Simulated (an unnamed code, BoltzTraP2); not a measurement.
# Strain and the band edges of GePbSe2 (invented, alpha-NaFeO2 type)

Aim: how do the band edges of GePbSe2 (invented, alpha-NaFeO2 type) move and split under small strains? The cell was relaxed beforehand at this level; its volume lies 3.3 % over that of the starting entry.

Calculated with the unnamed code; DFT PBE, scalar-relativistic, plane waves, PAW.

### 1. Set-up

The structure is trigonal, space group R-3m (No. 166). The conventional cell has a = 4.189 Å, b = 4.189 Å, c = 20.732 Å, α = 90.00°, β = 90.00°, γ = 120.00°. Nearest to Ge lie 6 Se at 2.87 Å. Nearest to Pb lie 6 Se at 3.08 Å. Nearest to Se lie 3 Ge at 2.87 Å and 3 Pb at 3.08 Å. Farther neighbours and most contacts between anions are not listed.

### 2. Tighter thresholds

The runs that follow take small differences, which need a base closer to rest than an ordinary relaxation gives.

Contents of input.yaml:

```yaml
crystal:
  lattice:
    - [2.0943823119, 1.2091921916, 6.9107986165]
    - [-2.0943823119, 1.2091921916, 6.9107986165]
    - [0.0, -2.4183843831, 6.9107986165]
  atoms:
    - { symbol: Ge, position: [1.0, 0.0, 0.0] }
    - { symbol: Pb, position: [0.5, 0.5, 0.5] }
    - { symbol: Se, position: [0.2587777151, 0.2587777151, 0.2587777151] }
    - { symbol: Se, position: [0.7412222849, 0.7412222849, 0.7412222849] }
kpoints:
  mp_grid: { grid: [12, 12, 12] }
hamiltonian:
  xc: pbe
scf:
  occupations: { method: gaussian, width: 0.01 }
output:
  forces: true
  stress: true
  eigenvalues: true
relax:
  adjacent_minimum: "off"
  f_tol: 0.001
  max_steps: 60
  cell: { stress_tol: 0.01 }
```

Launch:

```bash
$ dft run input.yaml --threads 2 --pin off --max-ram 5120MiB --backend cpu --events-out ev --progress --plain --runs-dir out
```

Numbers of over 12 decimals in the logs are rounded to 6 here.

Log:

```text
[...]
cell:  # Å, volume = 105.0328 Å³
    - [2.094435, 1.209223, 6.911948]
    - [-2.094435, 1.209223, 6.911948]
    - [0, -2.418445, 6.911948]
  atoms:
    - { symbol: Ge, position: [1.0, 5.551115123125783e-17, 0.0] }
    - { symbol: Pb, position: [0.500000, 0.500000, 0.500000] }
    - { symbol: Se, position: [0.258768, 0.258768, 0.258768] }
    - { symbol: Se, position: [0.741232, 0.741232, 0.741232] }
[key lines of the parts left out:]
SCF converged after 6 iterations
Free energy (F): -27141.018851 eV
Fermi energy:    8.839129 eV
P = ⅓ Tr σ = -0.0031 GPa (-0.031 kbar)
```

Run time: 35 s. Hardware: 2 threads of Intel Xeon Platinum 8488C (Sapphire Rapids), shared host; peak memory 0.83 GiB.

Little changed from the start: no atom moved by 0.005 Å and no cell edge by 0.1 %.

This step gave:

```
free energy                         : -27141.0189 eV
pressure                            : -0.003055 GPa
energy per atom                     : -6785.2547 eV
volume per atom                     : 26.26 Å³
VBM k                               : 0, -0.5, -0.5
CBM k                               : 0, -0.5, -0.5
gap on the ground-state mesh        : 0.1847 eV
direct gap on the ground-state mesh : 0.1847 eV
```

### 3. Effective masses

Central differences along 13 directions give the curvature at each extremum. Two step lengths are used, which the caption names.

Contents of input.yaml:

```yaml
crystal:
  lattice:
    - [2.094435059, 1.2092226451, 6.9119476294]
    - [-2.094435059, 1.2092226451, 6.9119476294]
    - [0.0, -2.4184452902, 6.9119476294]
  atoms:
    - { symbol: Ge, position: [1.0, 0.0, 0.0] }
    - { symbol: Pb, position: [0.5, 0.5, 0.5] }
    - { symbol: Se, position: [0.2587681866, 0.2587681866, 0.2587681866] }
    - { symbol: Se, position: [0.7412318134, 0.7412318134, 0.7412318134] }
kpoints:
  mp_grid: { grid: [12, 12, 12] }
hamiltonian:
  xc: pbe
scf:
  occupations: { method: gaussian, width: 0.01 }
  n_extra_bands: 10
output:
  eigenvalues: true
  eigenstates:
    kpoints:
      - [0.0, -0.5, -0.5]
      - [0.002666718, -0.502666718, -0.5]
      - [0.00153963, -0.49846037, -0.50307926]
      - [0.008800565, -0.491199435, -0.491199435]
      - [0.002974337, -0.500796971, -0.502177366]
      - [0.000796971, -0.502974337, -0.497822634]
      - [0.008108593, -0.495662715, -0.493777061]
      - [-0.004337285, -0.508108593, -0.506222939]
      [... 257 more points cut here ...]
checkpoint:
  read: start.run
  write: ck
  compress: false
  write_wavefunctions: false
  write_every: 100000
```

Log:

```text
Warning: checkpoint.read: basis.xc_grid differs: saved 2, current 1 (points along each axis for each point of the dense box; where the key is left out runs that use forces, runs that use the stress, dielectric runs by a finite field, finite-displacement phonons, runs of phonons.displacement_patterns under a GGA or a meta-GGA, phonons by method: dfpt, dielectric runs by the response, runs on support functions, runs on [...]
[...]
--- Band table (eV; the first three rows and the last of 189) ---
  k-point 0: bands = [... 26 lower, 6.8319, 7.1549, 7.1549, 8.7350, 9.0215, 10.1215, 10.1215, 13.1480, ... 6 higher]
  k-point 1: bands = [... 26 lower, 6.9046, 7.0755, 7.0895, 8.2446, 9.4645, 10.3039, 10.9179, 12.4577, ... 6 higher]
  k-point 2: bands = [... 26 lower, 6.7395, 6.9219, 7.4191, 7.8506, 10.2101, 10.7530, 11.0641, 12.2752, ... 6 higher]
  k-point 188: bands = [... 26 lower, 6.9647, 6.9647, 7.3187, 8.1379, 10.4059, 10.9887, 10.9887, 11.3266, ... 6 higher]
[key lines of the parts left out:]
SCF converged after 2 iterations
Free energy (F): -27141.018854 eV
Fermi energy:    8.839133 eV
```

The job ended after 26 s (2 threads; peak memory 0.81 GiB; 50 s of CPU time).

Numbers from this step:

- gap: 0.1847 eV
- least direct gap at the extrema: 0.1847 eV

Principal masses from central differences at 0.008 and 0.03 1/Å; none where several bands meet, where no mass tensor could be fitted or where the gap at the point is too small for a parabola; further search points (duplicates, points on the flank of a listed extremum, points without a mass tensor) are left out. Band extrema:

| band | point | k1 | k2 | k3 | valleys in the zone | degeneracy | E - E_VBM (eV) | direct gap there (eV) | m1 (m_e) | m2 (m_e) | m3 (m_e) | DOS mass of one valley (m_e) | conductivity mass (m_e) | non-parabolicity (1/eV) |
| --- | --- | --- | --- | --- | --- | --- | --- | --- | --- | --- | --- | --- | --- | --- |
| conduction | F | 0 | -0.5 | -0.5 | 3 | 1 | 0.1847 | 0.1847 | 0.0646 | 0.123 | 0.126 | 0.1 | 0.0951 | 3.4 |
| conduction | Γ | 0 | 0 | 0 | 1 | 1 | 0.2747 | 0.2864 | 0.127 | 0.127 | 0.131 | 0.128 | 0.128 | - |
| valence | F | 0 | -0.5 | -0.5 | 3 | 1 | 0 | 0.1847 | 0.0616 | 0.1 | 0.102 | 0.0857 | 0.0833 | 3.2 |
| valence | Γ | 0 | 0 | 0 | 1 | 1 | -0.0118 | 0.2864 | 0.0931 | 0.0931 | 0.159 | 0.111 | 0.108 | 2.2 |

The refined gap is 0.185 eV, within a few meV of the value on the ground-state mesh. Spin–orbit coupling is left out, and with these heavy atoms it can move the edges and change the masses.

### 4. Strained cell: uniform, +0.5 %

Uniform scaling of the cell gives the volume potentials and the stiffness against it.

The cell differs from the one that the last finished run ended in (a 7.323 → 7.359 Å, b 7.323 → 7.359 Å, c 7.323 → 7.359 Å).

Contents of input.yaml:

```yaml
crystal:
  lattice:
    - [2.1049072343, 1.2152687584, 6.9465073676]
    - [-2.1049072343, 1.2152687584, 6.9465073676]
    - [0.0, -2.4305375167, 6.9465073676]
  atoms:
    - { symbol: Ge, position: [1.0, 0.0, 0.0] }
    - { symbol: Pb, position: [0.5, 0.5, 0.5] }
    - { symbol: Se, position: [0.2587681866, 0.2587681866, 0.2587681866] }
    - { symbol: Se, position: [0.7412318134, 0.7412318134, 0.7412318134] }
kpoints:
  mp_grid: { grid: [9, 9, 9] }
hamiltonian:
  xc: pbe
scf:
  occupations: { method: gaussian, width: 0.01 }
  n_extra_bands: 7
output:
  forces: true
  stress: true
  eigenvalues: true
  eigenstates:
    kpoints:
      - [0.0, 0.5, 0.5]
      - [0.5, 0.0, 0.5]
      - [0.5, 0.5, 0.0]
      - [0.0, 0.0, 0.0]
      - [-0.27315924, -0.27315924, -0.398860457]
      - [-0.27315924, -0.398860457, -0.27315924]
      - [-0.398860457, -0.27315924, -0.27315924]
      - [0.0, 0.5, 0.5]
      - [0.5, 0.0, 0.5]
      - [0.5, 0.5, 0.0]
  write_potential: true
  volumetric_format: npy
relax:
  adjacent_minimum: "off"
  f_tol: 0.002
  max_steps: 30
```

Log:

```text
[...]
--- Relaxed structure (3 steps of the walk, 3 accepted, 0 SCFs on fresh bases) ---
  F+E_penalty+E_count = -27141.01603341 eV   max|allowed force component| = 2.763e-5 eV/Å
  atoms:
    - { symbol: Ge, position: [1.0, -1.1102230246251565e-16, 0.0] }
    - { symbol: Pb, position: [0.500000, 0.500000, 0.5] }
    - { symbol: Se, position: [0.258688, 0.258688, 0.258688] }
    - { symbol: Se, position: [0.741312, 0.741312, 0.741312] }
[key lines of the parts left out:]
SCF converged after 4 iterations
Free energy (F): -27141.016033 eV
Fermi energy:    8.649663 eV
P = ⅓ Tr σ = -0.7606 GPa (-7.606 kbar)
```

The job ended after 25 s (2 threads; peak memory 0.63 GiB).

Hardly anything moved in the relaxation; the energy changed by under 0.2 meV an atom.

From the run's Fermi level; bands 1 to 30 are filled. Levels at the listed points:

| k1 | k2 | k3 | band 28 (eV) | band 29 (eV) | band 30 (eV) | band 31 (eV) | band 32 (eV) | band 33 (eV) |
| --- | --- | --- | --- | --- | --- | --- | --- | --- |
| 0 | 0.5 | 0.5 | -1.63 | -1.62 | -0.1523 | 0.0757 | 1.179 | 1.282 |
| 0.5 | 0 | 0.5 | -1.63 | -1.62 | -0.1523 | 0.0757 | 1.179 | 1.282 |
| 0.5 | 0.5 | 0 | -1.63 | -1.62 | -0.1523 | 0.0757 | 1.179 | 1.282 |
| 0 | 0 | 0 | -1.673 | -1.673 | -0.1635 | 0.1635 | 1.265 | 1.265 |
| -0.2732 | -0.2732 | -0.3989 | -1.555 | -0.8936 | -0.4938 | 0.7233 | 1.488 | 1.591 |
| -0.2732 | -0.3989 | -0.2732 | -1.555 | -0.8936 | -0.4938 | 0.7233 | 1.488 | 1.591 |
| -0.3989 | -0.2732 | -0.2732 | -1.555 | -0.8936 | -0.4938 | 0.7233 | 1.488 | 1.591 |
| 0 | 0.5 | 0.5 | -1.63 | -1.62 | -0.1523 | 0.0757 | 1.179 | 1.282 |
| 0.5 | 0 | 0.5 | -1.63 | -1.62 | -0.1523 | 0.0757 | 1.179 | 1.282 |
| 0.5 | 0.5 | 0 | -1.63 | -1.62 | -0.1523 | 0.0757 | 1.179 | 1.282 |

The pressure is -0.76 GPa.

### 5. Strained cell: uniform, -0.5 %

The same strain reversed: the difference of the two runs gives the linear term.

The cell differs from the one that the last finished run ended in (a 7.359 → 7.286 Å, b 7.359 → 7.286 Å, c 7.359 → 7.286 Å).

Edit input.yaml of step 4 so:

```diff
@@ -2,5 +2,5 @@
   lattice:
-    - [2.1049072343, 1.2152687584, 6.9465073676]
-    - [-2.1049072343, 1.2152687584, 6.9465073676]
-    - [0.0, -2.4305375167, 6.9465073676]
+    - [2.0839628837, 1.2031765319, 6.8773878913]
+    - [-2.0839628837, 1.2031765319, 6.8773878913]
+    - [0.0, -2.4063530638, 6.8773878913]
   atoms:
```

Log:

```text
[...]
Crystal: 4 atoms, lattice volume = 103.465 Å³
Basis set: ecut = 420 eV, 1985 PW (Γ), FFT grids on a1−a2, a2, −a2+a3, exchange–correlation on 60×100×60 points (8 copies of the dense FFT grid, shifted against one another)
Bands: 37, of which v1, the nominal top of the filled ones, is band 30 counted from 1 (29 counted from 0)
Symmetry: 12 space group operations
[...]
--- Relaxed structure (3 steps of the walk, 3 accepted, 0 SCFs on fresh bases) ---
  F+E_penalty+E_count = -27141.01624773 eV   max|allowed force component| = 3.461e-6 eV/Å
  atoms:
    - { symbol: Ge, position: [1.0, -5.551115123125783e-17, 0.0] }
    - { symbol: Pb, position: [0.500000, 0.500000, 0.500000] }
    - { symbol: Se, position: [0.258855, 0.258855, 0.258855] }
    - { symbol: Se, position: [0.741145, 0.741145, 0.741145] }
[key lines of the parts left out:]
SCF converged after 4 iterations
Free energy (F): -27141.016248 eV
Fermi energy:    9.110734 eV
P = ⅓ Tr σ = 0.7789 GPa (7.789 kbar)
```

Elapsed: 24 s, on 2 threads; peak memory 0.64 GiB.

No atom moved by 0.005 Å in the relaxation.

From the run's Fermi level; bands 1 to 30 are filled. Levels at the listed points:

| k1 | k2 | k3 | band 28 (eV) | band 29 (eV) | band 30 (eV) | band 31 (eV) | band 32 (eV) | band 33 (eV) |
| --- | --- | --- | --- | --- | --- | --- | --- | --- |
| 0 | 0.5 | 0.5 | -1.726 | -1.717 | -0.1102 | 0.0302 | 1.131 | 1.24 |
| 0.5 | 0 | 0.5 | -1.726 | -1.717 | -0.1102 | 0.0302 | 1.131 | 1.24 |
| 0.5 | 0.5 | 0 | -1.726 | -1.717 | -0.1102 | 0.0302 | 1.131 | 1.24 |
| 0 | 0 | 0 | -1.776 | -1.776 | -0.1226 | 0.1226 | 1.221 | 1.221 |
| -0.2732 | -0.2732 | -0.3989 | -1.651 | -0.9208 | -0.4846 | 0.6956 | 1.456 | 1.584 |
| -0.2732 | -0.3989 | -0.2732 | -1.651 | -0.9208 | -0.4846 | 0.6956 | 1.456 | 1.584 |
| -0.3989 | -0.2732 | -0.2732 | -1.651 | -0.9208 | -0.4846 | 0.6956 | 1.456 | 1.584 |
| 0 | 0.5 | 0.5 | -1.726 | -1.717 | -0.1102 | 0.0302 | 1.131 | 1.24 |
| 0.5 | 0 | 0.5 | -1.726 | -1.717 | -0.1102 | 0.0302 | 1.131 | 1.24 |
| 0.5 | 0.5 | 0 | -1.726 | -1.717 | -0.1102 | 0.0302 | 1.131 | 1.24 |

The pressure is 0.78 GPa.

### 6. Strained cell: along x, +0.5 %

A stretch along x gives the potentials and stresses for that axis.

The cell differs from the one that the last finished run ended in (a 7.286 → 7.326 Å, b 7.286 → 7.326 Å, c 7.286 → 7.323 Å).

Edit input.yaml of step 5 so:

```diff
@@ -2,5 +2,5 @@
   lattice:
-    - [2.0839628837, 1.2031765319, 6.8773878913]
-    - [-2.0839628837, 1.2031765319, 6.8773878913]
-    - [0.0, -2.4063530638, 6.8773878913]
+    - [2.1049072343, 1.2092226451, 6.9119476294]
+    - [-2.1049072343, 1.2092226451, 6.9119476294]
+    - [0.0, -2.4184452902, 6.9119476294]
   atoms:
```

Log:

```text
[...]
Crystal: 4 atoms, lattice volume = 105.558 Å³
Basis set: ecut = 420 eV, 2041 PW (Γ), FFT grids on a1−a2, a2, −a2+a3, exchange–correlation on 60×100×60 points (8 copies of the dense FFT grid, shifted against one another)
Bands: 37, of which v1, the nominal top of the filled ones, is band 30 counted from 1 (29 counted from 0)
Symmetry: 4 space group operations
[...]
--- Relaxed structure (3 steps of the walk, 3 accepted, 0 SCFs on fresh bases) ---
  F+E_penalty+E_count = -27141.01911431 eV   max|allowed force component| = 7.566e-5 eV/Å
  atoms:
    - { symbol: Ge, position: [1.0, 5.551115123125783e-17, 0.0] }
    - { symbol: Pb, position: [0.500000, 0.500000, 0.500000] }
    - { symbol: Se, position: [0.258693, 0.258693, 0.258828] }
    - { symbol: Se, position: [0.741307, 0.741307, 0.741172] }
[key lines of the parts left out:]
SCF converged after 3 iterations
Free energy (F): -27141.019114 eV
Fermi energy:    8.789845 eV
P = ⅓ Tr σ = -0.2657 GPa (-2.657 kbar)
```

Wall time 53 s (2 threads); peak memory 0.88 GiB.

Hardly anything moved in the relaxation; the energy changed by under 0.2 meV an atom.

From the run's Fermi level; bands 1 to 30 are filled. Levels at the listed points:

| k1 | k2 | k3 | band 28 (eV) | band 29 (eV) | band 30 (eV) | band 31 (eV) | band 32 (eV) | band 33 (eV) |
| --- | --- | --- | --- | --- | --- | --- | --- | --- |
| 0 | 0.5 | 0.5 | -1.642 | -1.633 | -0.1158 | 0.0857 | 1.187 | 1.292 |
| 0.5 | 0 | 0.5 | -1.642 | -1.633 | -0.1158 | 0.0857 | 1.187 | 1.292 |
| 0.5 | 0.5 | 0 | -1.657 | -1.651 | -0.1371 | 0.0633 | 1.173 | 1.253 |
| 0 | 0 | 0 | -1.712 | -1.694 | -0.1491 | 0.1491 | 1.237 | 1.265 |
| -0.2732 | -0.2732 | -0.3989 | -1.59 | -0.8852 | -0.5032 | 0.7021 | 1.466 | 1.616 |
| -0.2732 | -0.3989 | -0.2732 | -1.577 | -0.8968 | -0.4782 | 0.7221 | 1.486 | 1.587 |
| -0.3989 | -0.2732 | -0.2732 | -1.577 | -0.8968 | -0.4782 | 0.7221 | 1.486 | 1.587 |
| 0 | 0.5 | 0.5 | -1.642 | -1.633 | -0.1158 | 0.0857 | 1.187 | 1.292 |
| 0.5 | 0 | 0.5 | -1.642 | -1.633 | -0.1158 | 0.0857 | 1.187 | 1.292 |
| 0.5 | 0.5 | 0 | -1.657 | -1.651 | -0.1371 | 0.0633 | 1.173 | 1.253 |

### 7. Strained cell: along x, -0.5 %

The opposite sign, so that central differences cancel the even orders.

The cell differs from the one that the last finished run ended in (γ 33.4 → 33.1°; other edges change by under 0.2 %).

Edit input.yaml of step 6 so:

```diff
@@ -2,4 +2,4 @@
   lattice:
-    - [2.1049072343, 1.2092226451, 6.9119476294]
-    - [-2.1049072343, 1.2092226451, 6.9119476294]
+    - [2.0839628837, 1.2092226451, 6.9119476294]
+    - [-2.0839628837, 1.2092226451, 6.9119476294]
     - [0.0, -2.4184452902, 6.9119476294]
```

Log:

```text
[...]
Crystal: 4 atoms, lattice volume = 104.508 Å³
Basis set: ecut = 420 eV, 2017 PW (Γ), FFT grids on a1−a2, a2, −a2+a3, exchange–correlation on 60×100×60 points (8 copies of the dense FFT grid, shifted against one another)
Bands: 37, of which v1, the nominal top of the filled ones, is band 30 counted from 1 (29 counted from 0)
Symmetry: 4 space group operations
[...]
--- Relaxed structure (3 steps of the walk, 3 accepted, 0 SCFs on fresh bases) ---
  F+E_penalty+E_count = -27141.01921286 eV   max|allowed force component| = 8.261e-5 eV/Å
  atoms:
    - { symbol: Ge, position: [1.0, 5.551115123125783e-17, 0.0] }
    - { symbol: Pb, position: [0.500000, 0.500000, 0.500000] }
    - { symbol: Se, position: [0.258844, 0.258844, 0.258722] }
    - { symbol: Se, position: [0.741156, 0.741156, 0.741278] }
[key lines of the parts left out:]
SCF converged after 3 iterations
Free energy (F): -27141.019213 eV
Fermi energy:    8.966575 eV
P = ⅓ Tr σ = 0.2392 GPa (2.392 kbar)
```

The job ended after 49 s (2 threads; peak memory 0.85 GiB).

Hardly anything moved in the relaxation; the energy changed by under 0.2 meV an atom.

From the run's Fermi level; bands 1 to 30 are filled. Levels at the listed points:

| k1 | k2 | k3 | band 28 (eV) | band 29 (eV) | band 30 (eV) | band 31 (eV) | band 32 (eV) | band 33 (eV) |
| --- | --- | --- | --- | --- | --- | --- | --- | --- |
| 0 | 0.5 | 0.5 | -1.715 | -1.701 | -0.1478 | 0.0203 | 1.123 | 1.231 |
| 0.5 | 0 | 0.5 | -1.715 | -1.701 | -0.1478 | 0.0203 | 1.123 | 1.231 |
| 0.5 | 0.5 | 0 | -1.706 | -1.679 | -0.1251 | 0.0422 | 1.139 | 1.271 |
| 0 | 0 | 0 | -1.754 | -1.736 | -0.1367 | 0.1367 | 1.223 | 1.251 |
| -0.2732 | -0.2732 | -0.3989 | -1.615 | -0.9303 | -0.4751 | 0.7181 | 1.479 | 1.56 |
| -0.2732 | -0.3989 | -0.2732 | -1.629 | -0.918 | -0.5002 | 0.6965 | 1.459 | 1.59 |
| -0.3989 | -0.2732 | -0.2732 | -1.629 | -0.918 | -0.5002 | 0.6965 | 1.459 | 1.59 |
| 0 | 0.5 | 0.5 | -1.715 | -1.701 | -0.1478 | 0.0203 | 1.123 | 1.231 |
| 0.5 | 0 | 0.5 | -1.715 | -1.701 | -0.1478 | 0.0203 | 1.123 | 1.231 |
| 0.5 | 0.5 | 0 | -1.706 | -1.679 | -0.1251 | 0.0422 | 1.139 | 1.271 |

### 8. Strained cell: along z, +0.5 %

A stretch along z gives the potentials and stresses for that axis.

The cell differs from the one that the last finished run ended in (a 7.320 → 7.355 Å, b 7.320 → 7.355 Å, c 7.323 → 7.355 Å).

Edit input.yaml of step 7 so:

```diff
@@ -2,5 +2,5 @@
   lattice:
-    - [2.0839628837, 1.2092226451, 6.9119476294]
-    - [-2.0839628837, 1.2092226451, 6.9119476294]
-    - [0.0, -2.4184452902, 6.9119476294]
+    - [2.094435059, 1.2092226451, 6.9465073676]
+    - [-2.094435059, 1.2092226451, 6.9465073676]
+    - [0.0, -2.4184452902, 6.9465073676]
   atoms:
```

Log:

```text
[...]
Crystal: 4 atoms, lattice volume = 105.558 Å³
Basis set: ecut = 420 eV, 2021 PW (Γ), FFT grids on a1−a2, a2, −a2+a3, exchange–correlation on 60×100×60 points (8 copies of the dense FFT grid, shifted against one another)
Bands: 37, of which v1, the nominal top of the filled ones, is band 30 counted from 1 (29 counted from 0)
Symmetry: 12 space group operations
[...]
--- Relaxed structure (2 steps of the walk, 2 accepted, 0 SCFs on fresh bases) ---
  F+E_penalty+E_count = -27141.01917452 eV   max|allowed force component| = 1.827e-3 eV/Å
  atoms:
    - { symbol: Ge, position: [1.0, -5.551115123125783e-17, 5.551115123125783e-17] }
    - { symbol: Pb, position: [0.5, 0.5, 0.5] }
    - { symbol: Se, position: [0.2587681866, 0.2587681866, 0.2587681866] }
    - { symbol: Se, position: [0.741232, 0.741232, 0.741232] }
[key lines of the parts left out:]
SCF converged after 4 iterations
Free energy (F): -27141.019175 eV
Fermi energy:    8.824050 eV
P = ⅓ Tr σ = -0.2790 GPa (-2.790 kbar)
```

Run time: 15 s. Hardware: 2 threads; peak memory 0.64 GiB.

From the run's Fermi level; bands 1 to 30 are filled. Levels at the listed points:

| k1 | k2 | k3 | band 28 (eV) | band 29 (eV) | band 30 (eV) | band 31 (eV) | band 32 (eV) | band 33 (eV) |
| --- | --- | --- | --- | --- | --- | --- | --- | --- |
| 0 | 0.5 | 0.5 | -1.696 | -1.671 | -0.1695 | 0.0253 | 1.126 | 1.249 |
| 0.5 | 0 | 0.5 | -1.696 | -1.671 | -0.1695 | 0.0253 | 1.126 | 1.249 |
| 0.5 | 0.5 | 0 | -1.696 | -1.671 | -0.1695 | 0.0253 | 1.126 | 1.249 |
| 0 | 0 | 0 | -1.714 | -1.714 | -0.1517 | 0.1517 | 1.252 | 1.252 |
| -0.2732 | -0.2732 | -0.3989 | -1.597 | -0.9227 | -0.4993 | 0.7122 | 1.475 | 1.576 |
| -0.2732 | -0.3989 | -0.2732 | -1.597 | -0.9227 | -0.4993 | 0.7122 | 1.475 | 1.576 |
| -0.3989 | -0.2732 | -0.2732 | -1.597 | -0.9227 | -0.4993 | 0.7122 | 1.475 | 1.576 |
| 0 | 0.5 | 0.5 | -1.696 | -1.671 | -0.1695 | 0.0253 | 1.126 | 1.249 |
| 0.5 | 0 | 0.5 | -1.696 | -1.671 | -0.1695 | 0.0253 | 1.126 | 1.249 |
| 0.5 | 0.5 | 0 | -1.696 | -1.671 | -0.1695 | 0.0253 | 1.126 | 1.249 |

(Part 1 of 2 ends here.)

[Launcher and loader lines and one remark on files are left out of these logs.]

[Logs are printed without paths, hosts, clocks, repeated set-up lines and the standing remarks that a program may print on its own settings, such as how far it seeks lower states.]

[Hosts, paths, dates, database ids (printed as entryN), source tags and the programs' standing remarks are cut or masked in the printed files.]
